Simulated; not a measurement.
A series of runs on TeWO (2H monolayer (Janus)).

The cell holds 3 atoms: 1 W, 1 O and 1 Te. Its edges and angles: a = 3.187 Å, b = 3.187 Å, c = 29.300 Å, α = 90.0°, β = 90.0°, γ = 120.0°. Vacuum lies along c.

```
W O Te
1.0
     3.18743    0.00000    0.00000
    -1.59371    2.76039    0.00000
     0.00000    0.00000   29.30000
W O Te
1 1 1
Direct
  0.33333 0.66667 0.51540
  0.66667 0.33333 0.55201
  0.66667 0.33333 0.44799
```

The structure was relaxed with PBE. The runs that relaxed it are not among those shown. Spin-orbit coupling is left out unless a run names it.

G0W0 on PBE, 6×6×1 mesh, PAW set soft_1 files, bands and screening cutoff raised together. Program: an electronic-structure code.

```csv
run,1000 / bands,G0W0 gap (eV)
"936 bands, 135 eV",1.068,1.275
"250 bands, 54 eV",4,1.243
"100 bands, 27 eV",10,1.401
```

Fit the values against 1000 / bands by a straight line and predict the withheld run, 517 bands, 90 eV (1000 / bands = 1.934). How good is the prediction?

Least squares: the means are x = 5.023 and y = 1.306 eV; Σ(x − x̄)(y − ȳ) = 0.6596 and Σ(x − x̄)² = 41.46, so the slope is 0.01591.

G0W0: 1.226 +0.01591 x eV, with an r.m.s. residual of 0.034 eV. It predicts 1.257 eV; the run gave 1.240 eV, a miss of −0.017 eV, 11 % of the range of the series.

With all rows in place the slope between neighbours lies between -0.04046 and +0.02636, so the series is no line and its intercept is not to be trusted.

Limits: not at the basis limit; coarse mesh for a sheet; no spin-orbit coupling.

[Paths, hosts, dates, memory and timing lines, banners, echoed tables and standing remarks are left out of the program output.]

Wall times in the study that this comes from, which may hold more runs than are used here (G0W0, PBE, TeWO, 3 atoms, k-mesh 6×6×1, cutoff 420 eV, contour deformation), all on 8 threads of Arm Neoverse V1, shared host:

| empty bands | screening cutoff | wall time |
| --- | --- | --- |
| 499 | 90 eV | 3.5 min |
| 232 | 54 eV | 42 s |
| 82 | 27 eV | 11 s |
| 918 | 135 eV | 16 min |

[Logs are printed without paths, hosts, clocks, repeated set-up lines and the standing remarks that a program may print on its own settings, such as how far it seeks lower states.]

[Runs of the session that timed out or met a known fault of the program may be left out.]

[Cells called generated may have been cut or substituted from an entry of the Crystallography Open Database or the Materials Project.]

[Hosts, paths, dates, database ids (printed as entryN), source tags and the programs' standing remarks are cut or masked in the printed files.]
